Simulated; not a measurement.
# Splitting and covalency of the σ-bonded e_g levels at the R point of cubic SrNiO₃

In a perovskite with nickel on the octahedral site, the Ni e_g orbitals point straight at the oxygens. The strength of that σ bond sets how far the antibonding band reaches above the Fermi level and how much oxygen character it carries. Both matter to anyone planning x-ray absorption on such an oxide or stretching its bonds by strain. The case here is a hypothetical one, SrNiO₃ in the ideal cubic structure without spin polarisation. How far do the bonding and antibonding levels split at R, how covalent is the upper one, and how does the hopping change with bond length?

Energies are counted from the Fermi level.

| quantity | symbol | value | unit | origin |
| --- | --- | --- | --- | --- |
| metal-anion distance | $d$ | 1.866 | Å | from the cell |
| on-site level of the e_g orbitals, from the Fermi level | $\varepsilon_d$ | −1.646 | eV | computed [1] |
| on-site level of the anion p orbital along the bond | $\varepsilon_{p\sigma}$ | −2.961 | eV | computed [1] |
| size of the hopping z² to p_z along z | $∣V_{pd\sigma}∣$ | 1.829 | eV | computed [1] |
| size of the hopping t₂g to p across the bond | $∣V_{pd\pi}∣$ | 0.8580 | eV | computed [1] |
| size of the hopping between bond-directed p orbitals of neighbouring anions | $t_{pp}$ | 0.5916 | eV | computed [1] |
| left out of the model: hopping z² to z² on the next metal site along z (at R it adds about −3 times this to ε_d, at Γ about +3 times) | $V_{dd\sigma}$ | 0.151 | eV | computed [1] |
| left out of the model: hopping between bond-directed p orbitals one lattice constant apart along their axis (at R it adds −2 times this) | $t_{pp}'$ | −0.141 | eV | computed [1] |
| metal-anion distance in a cell of changed volume | $d'$ | 1.902 | Å | from the cell |

[1] Computed: unnamed code, constrained RPA on LDA, plane waves, PAW.

## A student's solution (contains a mistake)

*At R the e_g combination of oxygen p orbitals lies at*

$$\varepsilon_p'=\varepsilon_{p\sigma}+4t_{pp}=-2.961+4\times0.5916=-0.5946\ \text{eV}.$$

*Half the difference of the two levels is*

$$\delta=\frac{\varepsilon_d-\varepsilon_p'}{2}=\frac{-1.646+0.5946}{2}=-0.5257\ \text{eV}.$$

*The z² orbital points along z, where it meets two oxygens. Their Bloch sum gives a coupling $2V_{pd\sigma}$, whose square is $4V_{pd\sigma}^2$. Half the splitting is therefore*

$$\rho=\sqrt{(-0.5257)^2+4\times1.829^2}=3.696\ \text{eV},$$

*and the levels are twice that, about 7.4 eV, apart.*

## The collar of z² also bonds

The levels $\varepsilon_p'$ and $\delta$ are right, but the coupling is not. The z² orbital has a collar in the xy plane, which overlaps the four oxygens there with half the amplitude of the lobes.

Symmetry would have shown the error. The x²−y² orbital couples to p along x and y with amplitudes $\pm\tfrac{\sqrt3}{2}V_{pd\sigma}$, so its squared coupling at R is $4V_{pd\sigma}^2(\tfrac34+\tfrac34)=6V_{pd\sigma}^2$. With $4V_{pd\sigma}^2$ for z², the two e_g orbitals would split at a point where cubic symmetry keeps them degenerate.

The solution is also inconsistent with itself: $\varepsilon_p'$ belongs to a combination of p orbitals on all three axes, not to $p_z$ alone.

## From the Bloch sums to a two-level problem

The starting point is $Hc=Ec$ in orthonormal localised orbitals. The first approximation keeps only Ni–O hopping and hopping between neighbouring oxygens, and only the p orbitals directed along the bonds.

The angular factor of z², $(3\cos^2\theta-1)/2$, is 1 along z and −1/2 in the plane. These are the Slater–Koster weights of $V_{pd\sigma}$. The two oxygens at $\pm a/2$ on an axis meet opposite lobes of their p orbitals, so each Bloch sum is

$$V\left(e^{ika/2}-e^{-ika/2}\right)=2iV\sin(ka/2).$$

At Γ the sines vanish, and the e_g level stays at $\varepsilon_d$. At R each sine is one, and the squared couplings add to

$$4V_{pd\sigma}^2\left(1+\tfrac14+\tfrac14\right)=6V_{pd\sigma}^2.$$

Between oxygens on the x and y axes there are four hops, with signs $s_xs_y$ for the displacements $(s_xa/2,\,s_ya/2)$, where $s_x,s_y=\pm1$:

$$t_{pp}\sum_{s_x,s_y}s_xs_y\,e^{i(s_xk_x+s_yk_y)a/2}=-4t_{pp}\sin\frac{k_xa}{2}\sin\frac{k_ya}{2}.$$

At R all three pairs of p states are thus coupled by $-4t_{pp}$. The symmetric combination (1,1,1) is lowered by $8t_{pp}$, and the two combinations orthogonal to it rise by $4t_{pp}$. The z² orbital couples to $(2p_z-p_x-p_y)/\sqrt6$, which is one of these two. What remains is

$$(\varepsilon_d-E)(\varepsilon_p'-E)=6V_{pd\sigma}^2,$$

$$E_\pm=\frac{\varepsilon_d+\varepsilon_p'}{2}\pm\rho,\qquad \rho=\sqrt{\delta^2+6V_{pd\sigma}^2}.$$

For the upper state the first row of the matrix gives the ratio of p to d weight as $(E_+-\varepsilon_d)^2/6V_{pd\sigma}^2$. With $E_+-\varepsilon_d=\rho-\delta$ and $6V_{pd\sigma}^2=(\rho-\delta)(\rho+\delta)$, this ratio is $(\rho-\delta)/(\rho+\delta)$, so the d weight is

$$w_d=\tfrac12\left(1+\frac{\delta}{\rho}\right).$$

## The levels worked again

$$\rho=\sqrt{(-0.5257)^2+6\times1.829^2}=4.511\ \text{eV}$$

$$E_+=\frac{-1.646-0.5946}{2}+4.511=3.391\ \text{eV}$$

$$E_-=\frac{-1.646-0.5946}{2}-4.511=-5.631\ \text{eV}$$

$$E_+-E_-=2\times4.511=9.022\ \text{eV}$$

$$w_d=\tfrac12\left(1+\frac{-0.5257}{4.511}\right)=0.442$$

The antibonding state is slightly more oxygen than nickel, although on site the d level lies above the p level. The oxygen dispersion has lifted $\varepsilon_p'$ past $\varepsilon_d$ at R.

From Γ to R the σ* band rises by

$$W_{\sigma^*}=3.391-(-1.646)=5.037\ \text{eV}.$$

The σ hopping exceeds the π hopping of the t₂g orbitals by the factor $1.829/0.8580=2.13$.

## Hopping and bond length

Harrison's exponent follows if the oxygen p states are treated as free-electron-like waves. Near the Ni nucleus, a wave of wave number $k$ normalised in a volume $\Omega$ has a d-like part proportional to $k^2r^2/\sqrt\Omega$. The d orbital and the potential that couples it to the wave keep their size, so the radial integral over them is a constant. With $k\propto1/d$ and $\Omega\propto d^3$,

$$V_{pd}\propto k^2\,\Omega^{-1/2}\propto d^{-2}\,d^{-3/2}=d^{-7/2}.$$

For the stretched cell this gives

$$|V_{pd\sigma}'|=1.829\left(\frac{1.866}{1.902}\right)^{7/2}=1.711\ \text{eV},$$

$$\delta V=1.711-1.829=-0.118\ \text{eV}.$$

| step | symbol | value | unit |
| --- | --- | --- | --- |
| level of the e_g combination of p orbitals at R | $\varepsilon_p'$ | −0.5946 | eV |
| half the difference of the levels | $\delta$ | −0.5257 | eV |
| half the splitting | $\rho$ | 4.511 | eV |
| antibonding level | $E_+$ | 3.391 | eV |
| bonding level | $E_-$ | −5.631 | eV |
| splitting | $E_+ - E_-$ | 9.022 | eV |
| d weight of the antibonding state | $w_d$ | 0.442 | – |
| width of the σ* band from Γ, where it sits at ε_d, to R | $W_{\sigma^*}$ | 5.037 | eV |
| ratio of σ to π hopping | $∣V_{pd\sigma}/V_{pd\pi}∣$ | 2.13 | – |
| hopping at the new distance | $∣V'_{pd\sigma}∣$ | 1.711 | eV |
| change of the hopping | $\delta V$ | −0.118 | eV |

## Against the full bands

The reference levels are Kohn–Sham levels computed in LDA. The hoppings were projected from the same bands, so the comparison of levels tests the truncation to near neighbours and not LDA itself. The last two rows test the bond-length law.

| quantity | model | reference value | unit | model less reference |
| --- | --- | --- | --- | --- |
| antibonding e_g level at R, against the Kohn-Sham level solved directly | 3.391 | 3.465 (a) | eV | −0.074 |
| bonding e_g level at R | −5.631 | −5.681 (a) | eV | +0.050 |
| splitting | 9.022 | 9.146 (a) | eV | −0.12 (−1.4 %) |
| antibonding level at R less the e_g level at Γ | 5.037 | 4.646 (a) | eV | +0.39 (+8.4 %) |
| hopping at the changed volume, against a new projection there | 1.711 | 1.696 (a) | eV | +0.015 (+0.9 %) |
| change of the hopping | −0.118 | −0.133 (a) | eV | +0.0150 (+11.3 %) |

(a) Full calculation, as in [1].

The splitting is 1.4 % too small, and two omitted hoppings account for nearly all of that. Direct d–d hopping lowers the d level at R by about 0.45 eV, and hopping between p orbitals one lattice constant apart raises the p level by about 0.3 eV. The levels keep their order and move further apart, which adds about 0.1 eV to the splitting and brings the d weight down to about 0.40.

The same two terms lower the mean of the two levels by nearly 0.1 eV, which would leave both $E_+$ and $E_-$ about 0.1 eV too low. The closeness of the separate levels in the simple model therefore rests partly on cancellation. The remainder comes from the other hoppings left out, since the full set of projected hoppings reproduces the bands to within a millielectronvolt.

The rise from Γ to R is overestimated by 0.39 eV, and here the cause can be shown. The reference puts the e_g level at Γ at $3.465-4.646\approx-1.2$ eV, which is nearly 0.5 eV above $\varepsilon_d$. Direct d–d hopping, which enters at Γ with the opposite sign, supplies about 0.45 eV of this.

For the bond-length law, the 0.9 % agreement of the hopping itself says little, because the starting value already holds most of the answer. The change is the real test, and its size comes out 11 % too small. A localised picture of the p orbital does better. Outside its atom, a d orbital of negligible kinetic energy obeys Laplace's equation and falls as $r^{-3}$. A p orbital on the neighbour senses the gradient of this tail, which falls as $d^{-4}$. The exponent 4 in place of 7/2 makes the change about one seventh larger, roughly −0.13 eV, as the new projection finds.

## Use in an x-ray absorption experiment

Absorption at the oxygen K edge probes empty states through their oxygen p character. In the model neither the coupling nor the upward p shift is larger anywhere than at R, so $E_+$ marks the top of the σ* band. For a film of this structure, one would scan the first feature to at least 3.4 eV above the threshold and expect strong intensity, since more than half of the state at R is oxygen p.

Planning such a scan can bear an error of about half an electronvolt, well above the model's miss at R. Assigning individual peaks cannot. The core hole shifts the spectrum, and magnetism or correlation beyond LDA, both outside this non-magnetic reference, can change the band width.

To predict how the hopping weakens under a uniform stretch of the bonds, the exponent 4 is the better choice for this compound. The position of the feature also depends on the on-site levels, which in the full calculation rise by about 0.1 eV in the stretched cell.

Wall times in the study that this comes from, which may hold more runs than are used here (LDA, SrNiO3, 5 atoms, k-mesh 6×6×6, cutoff 420 eV), all on 4 threads of Arm Neoverse V1, shared host:

| run | screening k-mesh | runs | wall time |
| --- | --- | --- | --- |
| cell relaxation | – | 1 | 6.9 s |
| SCF and constrained RPA | 4×4×4 | 2 | 3.8 to 4 min each |
